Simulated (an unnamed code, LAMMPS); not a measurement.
# Glassy 22SiO2-48B2O3-15CaO-15K2O (mol %) (103 atoms): where an added charge goes, part 2 of 4

Does an extra electron or hole in glassy 22SiO2-48B2O3-15CaO-15K2O (mol %) (103 atoms) stay spread out, or do the atoms trap it?

unnamed code; Kohn-Sham DFT, PBE, PAW (set soft_2), plane waves.

The cell: 6 Si, 26 B, 4 Ca, 8 K and 59 O. The quench rate of 20 K/ps is orders of magnitude faster than experiment. The starting topology of bonds comes from the classical model. The Brillouin zone is sampled at Γ only, in a cell whose shortest periodic width is 11 Å.

So far. Step 2 (Single point at the start): The r.m.s. force at the start is 1.1 eV/Å. Step 3 (Relaxation): The relaxation converged after 54 steps, 15.1 eV below its start, with a largest force component of 0.039 eV/Å.

## 4. Single point at the relaxed geometry

One more single point at the end of the walk gives the fuller output and checks the residual forces.

Contents of input.yaml:

```yaml
crystal:
  lattice:
    - [11.02161, 0.0, 0.0]
    - [0.0, 11.02161, 0.0]
    - [0.0, 0.0, 11.02161]
  atoms:
    - { symbol: Si, position: [0.46475, 0.86556, 0.11334] }
    - { symbol: Si, position: [0.64968, 0.1714, 0.00033] }
    - { symbol: Si, position: [0.1852, 0.24094, 0.28932] }
    - { symbol: Si, position: [0.02677, 0.41044, 0.92995] }
    - { symbol: Si, position: [0.79705, 0.84237, 0.30781] }
    - { symbol: Si, position: [0.40713, 0.99722, 0.76079] }
    [... 91 atom lines left out ...]
    - { symbol: O, position: [0.9361, 0.80594, 0.2666] }
    - { symbol: O, position: [0.65164, 0.06455, 0.89497] }
    - { symbol: O, position: [0.32559, 0.2368, 0.55334] }
    - { symbol: O, position: [0.59376, 0.74717, 0.52485] }
    - { symbol: O, position: [0.60449, 0.53661, 0.00507] }
    - { symbol: O, position: [0.7316, 0.8615, 0.8666] }
kpoints:
  mp_grid: { grid: [1, 1, 1] }
hamiltonian:
  xc: pbe
scf:
  occupations: { method: gaussian, width: 0.025 }
output:
  forces: true
  stress: true
  populations: true
  dos:
    method: { smearing: { sigma: 0.15 } }
    de: 0.1
    projected: { site_lists: { B: [B], Ca: [Ca], K: [K], O: [O], Si: [Si] } }
  eigenvalues: true
  write_density: true
  write_potential: true
  volumetric_format: npy
```

On the command line:

```console
$ dft run input.yaml --threads 4 --pin off --max-ram 8192MiB --backend cpu --events-out ev --progress --plain --runs-dir out
```

Numbers of over 12 decimals in the logs are rounded to 6 here.

Output:

```text
[...]
Crystal: 103 atoms, lattice volume = 1338.860 Å³
Basis set: ecut = 420 eV, 26145 PW (Γ), exchange–correlation on 150×150×150 points (8 copies of the dense FFT grid, shifted against one another)
Bands: 387, of which v1, the nominal top of the filled ones, is band 284 counted from 1 (283 counted from 0)
Symmetry: 1 space group operations
[...]
k-points: 1
[...]
SCF iter   1: F=—  HF=-61021.184251 eV  |F-HF|=—  |Δ(HF+E_count)|=         —  Δρ=2.89e-3  dr2=1.13e-1  ethr=1.77e-3  ⟨swp⟩=7.0  Hψ=1841  notcnv=0  defer=85
[...]
SCF iter   9: F=-61021.193294 eV  HF=-61021.193294 eV  |F-HF|=2.09e-8  |Δ(HF+E_count)|=   1.75e-7  Δρ=2.36e-6  dr2=8.75e-8  ethr=1.76e-11  ⟨swp⟩=19.0  Hψ=3597  notcnv=0
SCF 1 converged in 9 iterations: F = -61021.193294 eV  dr2 = 8.75e-8
[...]
WARN: The input density's exchange-correlation potential varies sharply where the density is thin. Do not read a vacuum level from v_tot or v_xc, or from such a field of the output density. On a cell that repeats whose density bears no net charge and no dipole along the vacuum's axis use v_es (v_loc + v_h of the components); [...]
SCF converged after 9 iterations
Free energy (F): -61021.193294 eV
[...]
Internal energy: -61021.193294 eV  (E = F + TS)
E sigma→0 (E₀):  -61021.193294 eV
Fermi energy:    5.488659 eV
[...]
--- Forces (eV/Å), atoms counted from 1 ---
  atom   1  Si     0.02235738     0.00414147    -0.01209289
  atom   2  Si    -0.01862640    -0.00154748    -0.00496748
  atom   3  Si    -0.00272016    -0.03154113    -0.01865289
  atom   4  Si     0.00359641     0.00888442     0.00861952
  atom   5  Si    -0.00189251    -0.00316839    -0.01504419
  atom   6  Si     0.01170588     0.02334287     0.01858880
  atom   7  B     -0.01031742    -0.01125529    -0.00333381
  atom   8  B      0.00088387     0.00332919    -0.00493835
  atom   9  B      0.00052128     0.01051556     0.00738504
  atom  10  B      0.00626200     0.00299880    -0.01453894
  atom  11  B     -0.00024710     0.02291169     0.00311126
  atom  12  B     -0.00818924     0.00310105     0.00353094
  atom  13  B     -0.01737936     0.00057870     0.00657718
  atom  14  B     -0.00162601     0.00956152     0.00598964
[...]
atom 102  O     -0.00551053    -0.00640326     0.00103122
  atom 103  O     -0.01094940     0.00426886     0.01259889
  max |Σ_I F_I| component: 5.91e-5 eV/Å
--- Stress (GPa, compression-positive) ---
       -2.616782       0.861257      -0.351979
        0.861252      -0.577874       0.695535
       -0.351973       0.695528      -0.712616
  P = ⅓ Tr σ = -1.3024 GPa (-13.024 kbar)
--- Band table (eV) ---
[...]
--- Löwdin populations: 103 sites ---
  site symbol       q [e]
     0     Si      2.2440
     1     Si      2.3421
     2     Si      2.2949
[...]
102      O      6.5111
  spilling = 0.009528 (of n_electrons = 568.000000)
```

Wall time 17 s (4 threads of Intel Xeon Platinum 8259CL at 2.50GHz (Skylake/Cascade Lake), shared host); peak memory 1.9 GiB; 62 s of CPU time.

The program notes that the exchange-correlation potential is rough where the density is thin.

The run gave:

```
free energy                                      : -61021.1933 eV
free energy per atom                             : -592.4388 eV/atom
SCF cycles                                       : 9
pressure                                         : -1.302 GPa
r.m.s. force component                           : 0.00928 eV/Å
longest force                                    : 0.04701 eV/Å
Fermi energy                                     : 5.489 eV
gap (highest filled to lowest empty level) : 3.261 eV
spilling of the projection                       : 0.009528
```

Löwdin charges by element and coordination (they lack the spilled electrons, 0.053 e an atom on average):

```csv
element,coordination,atoms,mean charge (e),spread,least,most
B,all,26,0.585,0.0439,0.475,0.652
B,3,15,0.591,0.0552,0.475,0.652
B,4,11,0.576,0.0166,0.548,0.606
Ca,all,4,1.81,0.0099,1.79,1.82
Ca,5,1,1.80,0,1.80,1.80
Ca,6,2,1.81,0.0127,1.79,1.82
Ca,7,1,1.81,0,1.81,1.81
K,all,8,0.880,0.0114,0.864,0.902
K,3,1,0.877,0,0.877,0.877
K,4,2,0.893,0.0092,0.883,0.902
K,5,2,0.874,0.0105,0.864,0.885
K,6,1,0.877,0,0.877,0.877
K,7,2,0.876,0.0103,0.865,0.886
O,all,59,-0.580,0.124,-0.993,-0.381
O,2,12,-0.555,0.111,-0.691,-0.393
O,3,35,-0.580,0.127,-0.993,-0.412
O,4,11,-0.614,0.125,-0.751,-0.381
O,5,1,-0.524,0,-0.524,-0.524
Si,all,6,1.70,0.0335,1.66,1.76
```

States in the cell by windows of 1 eV, zero at the Fermi level; the larger projections on atomic orbitals stand beside the total:

```csv
from (eV),to (eV),total,O p,B p,K p
-14,-13,22.4,0.3,0.1,21.9
-13,-12,1.7,1.2,0.1,0.0
-12,-11,15.1,10.4,1.1,0.0
-11,-10,19.1,13.2,2.0,0.0
-10,-9,22.2,15.3,3.9,0.0
-9,-8,32.1,22.3,7.0,0.1
-8,-7,26.4,18.8,5.3,0.0
-7,-6,30.9,23.7,3.9,0.1
-6,-5,46.2,38.6,3.2,0.1
-5,-4,60.7,55.1,2.0,0.1
-4,-3,65.5,61.9,1.0,0.1
-3,-2,31.3,30.1,0.3,0.0
-2,-1,2.7,2.5,0.0,0.0
-1,1,0.0,0.0,0.0,0.0
1,2,2.0,0.1,0.0,0.0
2,3,4.5,0.4,1.2,0.0
3,4,27.6,2.9,8.1,0.0
4,5,42.4,3.7,9.2,0.0
```

Between -26 and -14 eV lie 168 more states.

The stored curve holds about 544 of the 568 electrons; the rest, give or take the few that broadening carries across the Fermi level, lie in deeper levels below its range.

The levels nearest the highest filled one (over half full), pooled over k-points and spins:

```csv
level less the highest filled one (eV),occupation
-0.842,2
-0.751,2
-0.601,2
-0.498,2
-0.422,2
0,2
3.26,0
4.42,0
4.56,0
4.68,0
4.83,0
4.92,0
```

Electrostatic potential energy in the ac plane at fractional y = 0.234, with atoms of Si and B and K and O within 0.2 Å of it. With pseudopotentials it is smooth inside the atoms' cores, unlike the true potential.

Ten even steps from '0' (-44 eV) to '9' (10 eV), each cell a mean:
```
9999998889999995114656731389999
9999999999988898668888888899999
9999998899876578999999999999999
9999952378741026899999999999999
9875630159740016899999886568999
9720154589864357899999851026899
9720279999988888999999740004899
9876789999999999999999863236899
9998789999999999999999987788999
9998765784358899999998999999999
9998500351027887557755899999999
9998500364358883003300489999999
9999866799999995225400589999999
9999988999999999889866899999999
9999888899999999999999999999999
9998522589999999999999999999889
8986100168999876789999999998767
8766200268998632368999999855446
8667644689998621258999999411568
9999888899999754578999999623799
9999998999999988899999999988999
9999987789999999999889999889999
9999975469999999988767865689999
9999986358999997336535620179999
```
Columns run along a (11.0 Å; values clipped at the 3rd and 97th percentile), rows up along c (11.0 Å). Atoms in or near the plane, at fractional coordinates: Si at (0.19, 0.29), B at (0.11, 0.74), B at (0.19, 0.53), B at (0.67, 0.50), K at (0.81, 0.73), O at (0.54, 0.50), O at (0.21, 0.81), O at (0.78, 0.00), O at (0.33, 0.55).

Valence density in the ac plane at fractional y = 0.234, with atoms of Si and B and K and O within 0.2 Å of it. It is the smooth field of the valence electrons, not physical close to the nuclei.

Values in e/Å³, 13 rows by 16 columns, each cell a mean:
```
0.0 0.0 0.1 0.4 0.4 0.1 0.1 0.5 3.1 1.8 0.3 0.7 2.9 1.2 0.1 0.0
0.1 0.1 0.4 1.5 0.5 0.2 1.4 1.0 0.3 0.2 0.1 0.1 0.1 0.1 0.0 0.0
0.3 0.4 1.6 4.9 1.4 0.5 3.2 2.2 0.1 0.0 0.0 0.1 1.0 1.2 0.2 0.1
0.3 0.5 0.7 0.5 0.2 0.1 0.3 0.2 0.0 0.0 0.0 0.3 3.0 3.5 0.6 0.1
0.1 0.6 0.8 0.2 0.3 0.5 0.2 0.1 0.1 0.0 0.0 0.1 0.7 0.8 0.1 0.0
0.0 0.3 0.7 0.6 2.2 5.0 1.0 0.4 1.4 0.8 0.3 0.3 0.1 0.0 0.0 0.0
0.0 0.1 0.5 0.5 0.9 1.7 0.5 0.8 4.9 2.6 0.6 0.5 0.2 0.0 0.0 0.0
0.0 0.1 0.6 0.5 0.1 0.1 0.0 0.1 0.5 0.3 0.2 0.2 0.1 0.0 0.0 0.0
0.1 0.2 0.4 0.3 0.3 0.1 0.0 0.2 0.2 0.0 0.0 0.0 0.0 0.1 0.1 0.1
0.8 1.1 0.4 0.2 0.3 0.1 0.2 1.9 2.0 0.3 0.0 0.0 0.3 1.8 1.5 0.5
0.5 0.6 0.2 0.3 0.2 0.0 0.2 1.3 1.4 0.2 0.0 0.0 0.4 2.9 1.9 0.3
0.0 0.1 0.2 0.5 0.3 0.1 0.0 0.1 0.1 0.1 0.1 0.1 0.3 0.4 0.2 0.1
0.0 0.0 0.3 1.8 1.4 0.2 0.0 0.3 1.7 1.1 0.3 0.9 4.0 1.7 0.1 0.0
```
Columns run along a (11.0 Å), rows up along c (11.0 Å). Atoms in or near the plane, at fractional coordinates: Si at (0.19, 0.29), B at (0.11, 0.74), B at (0.19, 0.53), B at (0.67, 0.50), K at (0.81, 0.73), O at (0.54, 0.50), O at (0.21, 0.81), O at (0.78, 0.00), O at (0.33, 0.55).

Filled and empty levels are parted by 3.26 eV (at Γ alone); a semilocal functional tends to put such gaps too low. In a disordered cell it changes from sample to sample, and tail or defect levels can set it. Mean Löwdin charges: B +0.58, Ca +1.81, K +0.88, O -0.58, Si +1.70 e (they miss 0.95 % of the electrons, so they add up to more than the cell's charge).

## 5. An extra electron, atoms held

The electron count changes by one with the atoms held: a vertical process, on a uniform background, with spin and a narrow Fermi–Dirac smearing. Its energy against the neutral cell hangs on the program's zero of potential.

input.yaml, the sections that differ from step 4:

```yaml
crystal:
  lattice:
    - [11.02161, 0.0, 0.0]
    - [0.0, 11.02161, 0.0]
    - [0.0, 0.0, 11.02161]
  atoms:
    [... the 103 atom lines of step 4 ...]
total_charge: -1
scf:
  occupations: { method: fermi_dirac, width: 0.01 }
  lower_state_search: "off"
magnetization:
  spin_polarized: true
  initial_magnetization: 1
# kpoints, hamiltonian, output: as in step 4
```

Output:

```text
[...]
Crystal: 103 atoms, lattice volume = 1338.860 Å³
Basis set: ecut = 420 eV, 26145 PW (Γ), exchange–correlation on 150×150×150 points (8 copies of the dense FFT grid, shifted against one another)
Bands: 388, of which v1, the nominal top of the filled ones, is band 285 counted from 1 (284 counted from 0)
Symmetry: 1 space group operations
[...]
k-points: 1
[...]
Starting moments: Σ|m| = 1 μB on 103 of 103 sites
[...]
SCF iter   1: F=—  HF=-61056.271493 eV  |F-HF|=—  |Δ(HF+E_count)|=         —  Δρ=4.41e-2 (↑4.41e-2 ↓4.23e-2)  dr2=1.31e2  dr2_m=3.80e-1  M=1.000 μB ∫|m|=1.039 μB  β_m=1.00  ethr=3.10e-3  ⟨swp⟩=11.0  Hψ=4280  notcnv=0  defer=112
[...]
spin=Collinear: Resta preconditioning applied to the charge; magnetization (m = ρ↑ − ρ↓) channel mixes plain (no charge-response kernel on spin).
SCF iter   2: F=—  HF=-61030.010049 eV  |F-HF|=—  |Δ(HF+E_count)|=         —  Δρ=2.59e-2 (↑2.54e-2 ↓2.59e-2)  dr2=4.85e1  dr2_m=2.38e-1  M=0.279 μB ∫|m|=0.361 μB  β_m=0.30  ethr=3.10e-3  ⟨swp⟩=3.0  Hψ=1490  notcnv=0  defer=190
[...]
spin=Collinear: Kerker preconditioning applied to the charge; magnetization (m = ρ↑ − ρ↓) channel mixes plain (no charge-response kernel on spin).
SCF iter   3: F=—  HF=-61024.581750 eV  |F-HF|=—  |Δ(HF+E_count)|=    5.43e0  Δρ=1.91e-2 (↑1.88e-2 ↓1.91e-2)  dr2=3.16e1  dr2_m=1.26e-1  M=0.879 μB ∫|m|=0.928 μB  β_m=0.30  ethr=3.10e-3  ⟨swp⟩=3.0  Hψ=1201  notcnv=0  defer=195
[...]
SCF iter   7: F=—  HF=-61014.487128 eV  |F-HF|=—  |Δ(HF+E_count)|=   6.53e-1  Δρ=3.13e-3 (↑3.13e-3 ↓2.93e-3)  dr2=1.59e0  dr2_m=1.02e-2  M=1.000 μB ∫|m|=1.013 μB  β_m=0.30  ethr=6.24e-4  ⟨swp⟩=6.0  Hψ=871  notcnv=0  defer=194
[...]
spin-set hold released at iteration 7 (site moments contracting): the magnetisation degrees of freedom join the quasi-Newton model from the next iteration; the mixer history was flushed
SCF iter   8: F=—  HF=-61014.473676 eV  |F-HF|=—  |Δ(HF+E_count)|=   1.35e-2  Δρ=2.43e-3 (↑2.43e-3 ↓2.25e-3)  dr2=1.40e0  dr2_m=5.37e-3  M=1.000 μB ∫|m|=1.010 μB  β_m=0.65  ethr=2.79e-4  ⟨swp⟩=2.5  Hψ=908  notcnv=0  defer=195
[...]
SCF iter  21: F=-61014.123110 eV  HF=-61014.123110 eV  |F-HF|=1.86e-8  |Δ(HF+E_count)|=   1.36e-8  Δρ=8.43e-7 (↑8.43e-7 ↓7.89e-7)  dr2=4.06e-8  dr2_m=3.45e-10  M=1.000 μB ∫|m|=1.016 μB  ethr=1.76e-11  ⟨swp⟩=26.5  Hψ=7173  notcnv=0
SCF 1 converged in 21 iterations: F = -61014.123110 eV  dr2 = 4.06e-8
[...]
SCF converged after 21 iterations
Magnetization: 0.9999 μB (285.0000 up, 284.0000 down)
Absolute magnetization: 1.0170 μB (∫|ρ↑−ρ↓|, with the PAW one-centre terms)
[...]
Per-site moments (μB) at R_I (Å): [(0.000230495, 0.663360), (0.00016388, 0.660986), (0.000286705, 0.661819), (0.000287122, 0.660592), (0.000313963, 0.671757), [...]
Free energy (F): -61014.123110 eV
[...]
Internal energy: -61014.123100 eV  (E = F + TS)
E sigma→0 (E₀):  -61014.123105 eV
Entropy (-TS):   -0.000010 eV (-0.000 meV/atom)
Fermi energy:    7.201908 eV
[...]
--- Forces (eV/Å), atoms counted from 1 ---
  atom   1  Si     0.06079483    -0.08073254    -0.01150846
  atom   2  Si     0.03739881     0.03781393    -0.08018240
  atom   3  Si    -0.07474753     0.07239425     0.12545271
  atom   4  Si    -0.17720280     0.24106918    -0.29284107
  atom   5  Si     0.02203981    -0.35069770     0.33526525
  atom   6  Si     0.02203459    -0.09157323    -0.06494745
  atom   7  B      0.06705422     0.09228379    -0.02911579
  atom   8  B     -0.04244644     0.01804864    -0.08241167
  atom   9  B      0.20918902     0.08630324     0.24253902
  atom  10  B     -0.08118950    -0.12229032     0.16243062
  atom  11  B     -0.08239462    -0.11983412     0.01287319
  atom  12  B      0.09124362    -0.08726022     0.05098011
  atom  13  B     -0.15349195     0.17844508    -0.07709526
  atom  14  B     -0.08005287    -0.12526922     0.09056613
[...]
atom 102  O     -0.10245544    -0.03682306     0.08643955
  atom 103  O     -0.10548998     0.15877564     0.14042593
  max |Σ_I F_I| component: 8.73e-5 eV/Å
--- Stress (GPa, compression-positive) ---
       -2.846047       0.894238      -0.316241
        0.894233      -0.700400       0.673604
       -0.316236       0.673597      -0.775583
  P = ⅓ Tr σ = -1.4407 GPa (-14.407 kbar)
--- Band table (eV) ---
[...]
--- Löwdin populations: 103 sites ---
  site symbol       q [e]    m [muB]
     0     Si      2.2490     0.0014
     1     Si      2.3458     0.0007
     2     Si      2.2998     0.0011
[...]
102      O      6.5112     0.0029
  spilling = 0.009665 (of n_electrons = 569.000000)
```

Elapsed: 52 s, on 4 threads; peak memory 3 GiB.

An extra electron, atoms held: the energy stands 7.07 eV above that of the reference, with a moment of 1.00 μB.

The levels nearest the highest filled one (over half full), pooled over k-points and spins:

```csv
level less the highest filled one (eV),occupation
-3.80,1
-3.15,1
-3.14,1
0,1
0.199,0
1.07,0
1.18,0
1.21,0
```

Spin density in the ac plane at fractional y = 0.234, with atoms of Si and B and K and O within 0.2 Å of it.

Ten even steps from '_' (-0.25 × 1e-3 e/Å³) to '@' (2.84 × 1e-3 e/Å³), each cell a mean:
```
..........________..........____..--..__......==##--____......
..........________....::....____........::..........__........
..........________..::::..________....::::::......__..........
........__..----........__......::::------::::................
....::..__::**++..____..::..__::------------::......____......
........__......______......::============--::::++++::____..__
......____________________..::--==========--..==@@##..____....
....____..........____......::::----------::..::++++..__......
....____........________........::::::----::..................
....______....____..::..__............::::::::................
....____________..--==::________..........::::................
..............____..::..______..**@@--__..::::................
..................______________--==....--==--::..............
............................________..::==++--::..............
....................................::::----::::........::::::
::..................................::::::::::..........::::::
..........................________....::::........____....::::
..______..................__..::..__............____..........
____..____................____....__............____..::..__..
__________..................________............____________..
............______..................................__........
............________..........................................
............__....__............______......________..........
..................__..........____..____..____::--..____......
```
Columns run along a (11.0 Å), rows up along c (11.0 Å). Atoms in or near the plane, at fractional coordinates: Si at (0.19, 0.29), B at (0.11, 0.74), B at (0.19, 0.53), B at (0.67, 0.50), K at (0.81, 0.73), O at (0.54, 0.50), O at (0.21, 0.81), O at (0.78, 0.00), O at (0.33, 0.55).

(Continued in part 3 of 4.)

[Logs are printed without paths, hosts, clocks, repeated set-up lines and the standing remarks that a program may print on its own settings, such as how far it seeks lower states.]

[Hosts, paths, dates, database ids (printed as entryN), source tags and the programs' standing remarks are cut or masked in the printed files.]
